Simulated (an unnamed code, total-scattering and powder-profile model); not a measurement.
## The PDF of Ti₃Mo

Space group I4/mmm (no. 139), a = 3.7825 Å, c = 9.2492 Å.

```
site  atom    x    y    z
  2a    Mo    0    0    0
  2b    Ti  1/2  1/2    0
  4d    Ti  1/2    0  1/4
```

A made-up structure: cell and coordinates come from a PBE relaxation of a made-up starting structure.

Simulated PDF in the usual small-box form: Gaussian pair peaks weighted by bi bj/⟨b⟩² (atomic numbers for X-rays), the baseline −4πρ₀r, resolution damping and a Fourier cut at Qmax. Settings: X-ray weights (bi = Z), Uiso Mo 0.0067, Ti 0.0102 Å², Qmax 22 Å⁻¹, Qdamp 0.06 Å⁻¹, Qbroad 0.017 Å⁻¹, δ₂ 1 Å², r up to 8.0 Å.

Predict G(r) up to 8 Å.

| maximum (Å) | G (Å⁻²) | heaviest pairs near it |
| --- | --- | --- |
| 2.98 | 6.0 | Mo–Ti 2.987 Å, 8 per Mo on average; Ti–Ti 2.987 Å, 5.3 per Ti on average |
| 3.78 | 0.8 | Mo–Mo 3.782 Å, 4 per Mo on average; Ti–Ti 3.782 Å, 4 per Ti on average |

Weights bi bj/⟨b⟩² an atom pair: Mo–Mo 2.42, Mo–Ti 1.27, Ti–Ti 0.66.

Further pairs under 3.3 Å, not among the heaviest above: Mo–Ti 2.675 Å, 4 per Mo; Ti–Ti 2.675 Å, 2.7 per Ti.

Maxima of clear prominence from the shortest distance on, r in Å (G in Å⁻²): 2.98 (6.0), 3.78 (0.8), 4.81 (6.2), 5.34 (3.6), 6.02 (5.2), 7.17 (6.0), 7.55 (3.3).

Measured cost: 20 s on 4 threads of AMD EPYC 7R13 (Zen 3), shared host (unnamed code, cell relaxation, PBE, Ti3Mo, 4 atoms, k-mesh 9×9×9, cutoff 420 eV).

[Logs are printed without paths, hosts, clocks, repeated set-up lines and the standing remarks that a program may print on its own settings, such as how far it seeks lower states.]

[A formula made up here can match a known compound.]
